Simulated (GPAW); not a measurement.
# Screening of a field by Sc2CCl2 MXene monolayer

How does Sc2CCl2 MXene monolayer screen a perpendicular field?

Method: GPAW, PAW setups; layer in a repeated cell with vacuum, relaxation of atoms and in-plane cell, in the first sound run; inputs show where later runs differ, in GPAW 26.7.0.

## (1) The starting structure

The cell holds 5 atoms: 2 Cl, 2 Sc and 1 C. Its edges and angles: a = 3.226 Å, b = 3.226 Å, c = 24.029 Å, α = 90.0°, β = 90.0°, γ = 120.0°. Vacuum lies along c.

## (2) Relaxing the atoms

The atoms are relaxed first, since the surface dipole, and with it the work function, follows the positions of the outer layers.

Input file run.py:

```python
import json
import numpy as np
from ase import Atoms
from ase.filters import FrechetCellFilter
from ase.optimize import BFGS
from gpaw import GPAW, PW

slab = Atoms(
    ['Cl', 'Sc', 'C', 'Sc', 'Cl'],
    positions=[
        [-0.00000, 1.86258, 9.00000],
        [1.61304, 0.93129, 10.74164],
        [0.00000, 0.00000, 12.01456],
        [-0.00000, 1.86258, 13.28749],
        [1.61304, 0.93129, 15.02913]],
    cell=[[3.22608, 0.0, 0.0], [-1.61304, 2.79387, 0.0], [0.0, 0.0, 24.0291]],
    pbc=[True, True, True])

slab.calc = GPAW(mode=PW(600), xc='PBE', kpts={'size': (12, 12, 1), 'gamma': True},
                 occupations={'name': 'fermi-dirac', 'width': 0.05}, nbands='160%',
                 convergence={'density': 1e-05}, maxiter=200,
                 symmetry={'tolerance': 1e-3}, txt='slab.txt')
result = {}
# The in-plane cell is free; stress needs a cell that repeats along all three vectors
path = []
opt = BFGS(FrechetCellFilter(slab, mask=[1, 1, 0, 0, 0, 1]), maxstep=0.2)
opt.attach(lambda: path.append((slab.get_potential_energy(), slab.positions.tolist(), slab.get_forces().tolist())))
result['relaxed'] = bool(opt.run(fmax=0.02, steps=45))
result['path'] = path
result['cell'] = slab.cell.tolist()
print('in-plane lattice', slab.cell.cellpar().round(4)[[0, 1, 5]])
energy = slab.get_potential_energy()
fermi = slab.calc.get_fermi_level()
v = slab.calc.get_electrostatic_potential().mean((0, 1)) - fermi
n = slab.calc.get_pseudo_density().mean((0, 1))
L = slab.cell[2, 2]
z = np.arange(len(v)) * L / len(v)
low, high = slab.positions[:, 2].min(), slab.positions[:, 2].max()
below, above = np.interp([low - 6.8, high + 6.8], z, v)
slopes = [np.interp(x, z, np.gradient(v, z)) for x in (low - 6.8, high + 6.8)]
eps = np.array([[slab.calc.get_eigenvalues(k, s) for k in range(len(slab.calc.get_ibz_k_points()))]
                for s in range(slab.calc.get_number_of_spins())]) - fermi
top, bottom = eps[eps < 0].max(), eps[eps > 0].min()
dipole = slab.get_dipole_moment()[2]
print(f'energy {energy:.4f} eV, Fermi level {fermi:.4f} eV, dipole {dipole:.5f} e A')
print(f'potential 6.8 A off the faces, from the Fermi level: lower {below:.4f} eV, upper {above:.4f} eV')
print(f'slope of the potential there: lower {slopes[0]:.5f}, upper {slopes[1]:.5f} eV/A')
print(f'nearest levels on the mesh: {top:.4f} and {bottom:.4f} eV')
print('magnetic moment', round(slab.get_magnetic_moment(), 3))
result.update(energy=energy, fermi=fermi, dipole=dipole, below=below, above=above, slopes=slopes, edges=[top, bottom],
              z=z.tolist(), v=v.tolist(), n=n.tolist(), positions=slab.positions.tolist(),
              forces=slab.get_forces(apply_constraint=False).tolist(), moments=slab.get_magnetic_moments().tolist())
json.dump(result, open('result.json', 'w'))
```

Command:

```sh
$ OMP_NUM_THREADS=1 OPENBLAS_NUM_THREADS=1 python run.py
```

What it wrote:

```text
Step          Energy          fmax
BFGS:    0      -29.480005        1.664522
BFGS:    1      -29.556620        1.514942
BFGS:    2      -29.935275        0.427142
BFGS:    3      -29.971008        0.465278
BFGS:    4      -29.979546        0.420578
BFGS:    5      -29.995138        0.261341
BFGS:    6      -30.005836        0.289004
BFGS:    7      -30.012050        0.265140
BFGS:    8      -30.014639        0.142701
BFGS:    9      -30.015370        0.035044
BFGS:   10      -30.015501        0.006144
in-plane lattice [  3.4416   3.4416 120.    ]
energy -30.0155 eV, Fermi level -1.5183 eV, dipole 0.00046 e A
potential 6.8 A off the faces, from the Fermi level: lower 5.5151 eV, upper 5.5137 eV
slope of the potential there: lower 0.00033, upper 0.00029 eV/A
nearest levels on the mesh: -0.4484 and 0.4443 eV
magnetic moment 0.0
```

It took 6.5 min on 1 thread of AMD EPYC 9R14 (Zen 4), shared host; peak memory 0.52 GiB.

This step gave:

```
dipole along the normal                    : 4.60e-4 e·Å
levels nearest the Fermi level on the mesh : -0.4484, 0.4443 eV from the Fermi level
```

The electrostatic potential energy of an electron (without an applied field's), less the Fermi level, planar mean oscillates, so the rows of the table below give means over windows of 1.72 Å about each position, cut where the curve ends. Its maxima inside the range that stand out by 2 % of the span (Å: eV): 9.9: -2.69, 11.6: -4.10, 12.4: -4.10, 14.2: -2.70. Its minima: 9.1: -15.4, 10.8: -12.7, 12.0: -8.13, 13.2: -12.7, 14.9: -15.4.

The electrostatic potential energy of an electron (without an applied field's), less the Fermi level, planar mean by z; means over each step:

```
z (Å)  electrostatic potential energy of an electron (without an applied field's), less the Fermi level, planar mean (eV)
 0.86                                                                                                                5.51
 2.58                                                                                                                5.52
 4.30                                                                                                                5.52
 6.02                                                                                                                5.51
 7.74                                                                                                                4.21
 9.46                                                                                                               -7.54
11.18                                                                                                               -8.24
12.90                                                                                                               -8.20
14.62                                                                                                               -7.39
16.34                                                                                                                4.41
18.06                                                                                                                5.51
19.78                                                                                                                5.51
21.50                                                                                                                5.51
23.22                                                                                                                5.51
```

The pseudo valence density, planar mean oscillates, so the rows of the table below give means over windows of 1.37 Å about each position, cut where the curve ends. Its maxima inside the range that stand out by 2 % of the span (Å: e/Å³): 9.4: 0.487, 10.8: 1.11, 12.0: 0.434, 13.2: 1.11, 14.6: 0.487. Its minima: 10.0: 0.288, 11.5: 0.410, 12.5: 0.410, 14.1: 0.288.

The pseudo valence density, planar mean by z; means over each step:

```
z (Å)  pseudo valence density, planar mean (e/Å³)
 4.79                                      2.9e-6
 6.17                                      2.7e-4
 7.54                                      0.0298
 8.91                                       0.389
10.28                                       0.600
11.65                                       0.502
13.02                                       0.714
14.39                                       0.403
15.76                                       0.204
17.12                                     0.00345
18.50                                      3.4e-5
```

The relaxation lowered the energy of the cell by 0.536 eV (energies extrapolated to zero smearing; the optimiser's log prints free energies). The largest force left on a free atom is 0.0033 eV/Å.

## (3) Plane waves, PBE

The work function is the vacuum plateau of the electrostatic potential less the Fermi level; a dipole layer lets the two faces have plateaus of their own.

This step: GPAW, PAW setups; slab in vacuum (GPAW 26.7.0).

The cell differs from the one that the last finished run ended in (c 24.029 → 23.800 Å).

Changes to run.py since step 2:

```diff
@@ -3,4 +3,2 @@
 from ase import Atoms
-from ase.filters import FrechetCellFilter
-from ase.optimize import BFGS
 from gpaw import GPAW, PW
@@ -10,23 +8,16 @@
     positions=[
-        [-0.00000, 1.86258, 9.00000],
-        [1.61304, 0.93129, 10.74164],
-        [0.00000, 0.00000, 12.01456],
-        [-0.00000, 1.86258, 13.28749],
-        [1.61304, 0.93129, 15.02913]],
-    cell=[[3.22608, 0.0, 0.0], [-1.61304, 2.79387, 0.0], [0.0, 0.0, 24.0291]],
-    pbc=[True, True, True])
+        [-0.00000, 1.98702, 9.00000],
+        [1.72081, 0.99351, 10.67011],
+        [0.00000, 0.00000, 11.90014],
+        [-0.00000, 1.98702, 13.13018],
+        [1.72081, 0.99351, 14.80029]],
+    cell=[[3.44162, -0.0, 0.0], [-1.72081, 2.98053, 0.0], [0.0, 0.0, 23.8003]],
+    pbc=[True, True, False])
 
-slab.calc = GPAW(mode=PW(600), xc='PBE', kpts={'size': (12, 12, 1), 'gamma': True},
+slab.calc = GPAW(mode=PW(500), xc='PBE', kpts={'size': (12, 12, 1), 'gamma': True},
                  occupations={'name': 'fermi-dirac', 'width': 0.05}, nbands='160%',
                  convergence={'density': 1e-05}, maxiter=200,
+                 poissonsolver={'dipolelayer': 'xy'},
                  symmetry={'tolerance': 1e-3}, txt='slab.txt')
 result = {}
-# The in-plane cell is free; stress needs a cell that repeats along all three vectors
-path = []
-opt = BFGS(FrechetCellFilter(slab, mask=[1, 1, 0, 0, 0, 1]), maxstep=0.2)
-opt.attach(lambda: path.append((slab.get_potential_energy(), slab.positions.tolist(), slab.get_forces().tolist())))
-result['relaxed'] = bool(opt.run(fmax=0.02, steps=45))
-result['path'] = path
-result['cell'] = slab.cell.tolist()
-print('in-plane lattice', slab.cell.cellpar().round(4)[[0, 1, 5]])
 energy = slab.get_potential_energy()
```

What it wrote:

```text
energy -29.9881 eV, Fermi level -1.4801 eV, dipole -0.00013 e A
potential 6.8 A off the faces, from the Fermi level: lower 5.5133 eV, upper 5.5162 eV
slope of the potential there: lower 0.00004, upper -0.00004 eV/A
nearest levels on the mesh: -0.4484 and 0.4444 eV
magnetic moment 0.0
```

The job ended after 43 s (1 thread; peak memory 0.29 GiB).

This step gave:

```
dipole along the normal                    : -1.33e-4 e·Å
levels nearest the Fermi level on the mesh : -0.4484, 0.4444 eV from the Fermi level
upper work function                        : 5.516 eV
lower work function                        : 5.513 eV
upper ionisation energy                    : 5.965 eV
```

The electrostatic potential energy of an electron (without an applied field's), less the Fermi level, planar mean oscillates, so the rows of the table below give means over windows of 1.62 Å about each position, cut where the curve ends. Its maxima inside the range that stand out by 2 % of the span (Å: eV): 9.8: -2.73, 11.4: -4.05, 12.4: -4.05, 14.0: -2.73. Its minima: 9.0: -15.3, 10.7: -12.8, 11.9: -8.13, 13.1: -12.8, 14.8: -15.3.

Table of electrostatic potential energy of an electron (without an applied field's), less the Fermi level, planar mean by z; means over each step:

```
z (Å)  electrostatic potential energy of an electron (without an applied field's), less the Fermi level, planar mean (eV)
 0.81                                                                                                                5.51
 2.43                                                                                                                5.51
 4.05                                                                                                                5.51
 5.67                                                                                                                5.51
 7.29                                                                                                                5.14
 8.91                                                                                                               -6.48
10.53                                                                                                               -7.90
12.15                                                                                                               -6.27
13.77                                                                                                               -7.44
15.39                                                                                                               -3.18
17.01                                                                                                                5.45
18.63                                                                                                                5.52
20.25                                                                                                                5.52
21.87                                                                                                                5.52
23.49                                                                                                                5.52
```

The pseudo valence density, planar mean oscillates, so the rows of the table below give means over windows of 1.33 Å about each position, cut where the curve ends. Its maxima inside the range that stand out by 2 % of the span (Å: e/Å³): 9.3: 0.487, 10.7: 1.11, 11.8: 0.432, 13.1: 1.11, 14.5: 0.487. Its minima: 9.9: 0.284, 11.4: 0.408, 12.4: 0.408, 13.9: 0.284.

Pseudo valence density, planar mean against z; means over each step:

```
z (Å)  pseudo valence density, planar mean (e/Å³)
 4.66                                      2.6e-6
 5.99                                      2.1e-4
 7.32                                      0.0202
 8.64                                       0.354
 9.98                                       0.516
11.30                                       0.599
12.64                                       0.660
13.96                                       0.459
15.30                                       0.311
16.62                                      0.0127
17.95                                      1.3e-4
19.29                                      1.7e-6
```

The layer is gapped, so the Fermi level lies somewhere inside the gap, set by smearing and numerics, and these work functions are no property of the material; the band edges below the vacuum level are. The potential is flat to 4.2e-5 eV/Å where it is read, so the vacuum is wide enough.

[end of part 1 of 3]

[Logs are printed without paths, hosts, clocks, repeated set-up lines and the standing remarks that a program may print on its own settings, such as how far it seeks lower states.]

[Hosts, paths, dates, database ids (printed as entryN), source tags and the programs' standing remarks are cut or masked in the printed files.]
